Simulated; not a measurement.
# Calculated records

```cif
data_mn2cuse3br
_symmetry_space_group_name_H-M 'P1'
_symmetry_Int_Tables_number 1
_cell_length_a 5.5801
_cell_length_b 5.5893
_cell_length_c 6.8507
_cell_angle_alpha 113.482
_cell_angle_beta 113.551
_cell_angle_gamma 91.034
_cell_volume 175.61
loop_
_atom_site_label
_atom_site_type_symbol
_atom_site_symmetry_multiplicity
_atom_site_Wyckoff_symbol
_atom_site_fract_x
_atom_site_fract_y
_atom_site_fract_z
_atom_site_occupancy
Br1 Br 1 a 0.87355 0.37319 0.24894 1
Se1 Se 1 a 0.40207 0.89470 0.26737 1
Se2 Se 1 a 0.11712 0.11869 0.74518 1
Se3 Se 1 a 0.62883 0.60895 0.74760 1
Cu1 Cu 1 a 0.45369 0.51537 0.98110 1
Mn1 Mn 1 a 0.01237 0.97887 0.99976 1
Mn2 Mn 1 a 0.27477 0.76433 0.51636 1
_calc_subject 'A hypothetical structure for Mn2CuSe3Br'
_calc_method 'DFT, PBE, plane-wave PAW, files of the set soft_1, scalar-relativistic, ferromagnetic start, cell and ions relaxed at zero pressure; PAW set soft_1 (and 1 further level or step)'
_calc_program 'unnamed code'
_calc_settings_of_one_run 'cutoff 420 eV, 5×5×5 k-mesh, Fermi-Dirac occupations, smearing width 0.05 eV, collinear spin, PAW set soft 1, starting moments 0 0 0 0 0.6 4 4 μB'
_calc_cost '2 runs, 6.5 min in all on 4 threads of AMD EPYC 9B14 (Zen 4), shared host (the runs of this entry)'
_calc_notes 'The run is spin-polarised, with a total moment of 8.00 μB a cell (absolute 8.98). The program’s warnings: seeded moment not kept. Bands cross the Fermi level, so it is a metal or semimetal at this level.'
_calc_space_group_relaxed 'P1'
_calc_conventional_cell 'a = 5.580, b = 5.589, c = 6.851 Å; α = 113.5°, β = 113.6°, γ = 91.0°'
_calc_volume_per_atom '25.09 Å³ (guess 25.54)'
_calc_total_moment '8.00 μB in the cell of 7 atoms'
```

[Logs are printed without paths, hosts, clocks, repeated set-up lines and the standing remarks that a program may print on its own settings, such as how far it seeks lower states.]

[Hosts, paths, dates, database ids (printed as entryN), source tags and the programs' standing remarks are cut or masked in the printed files.]
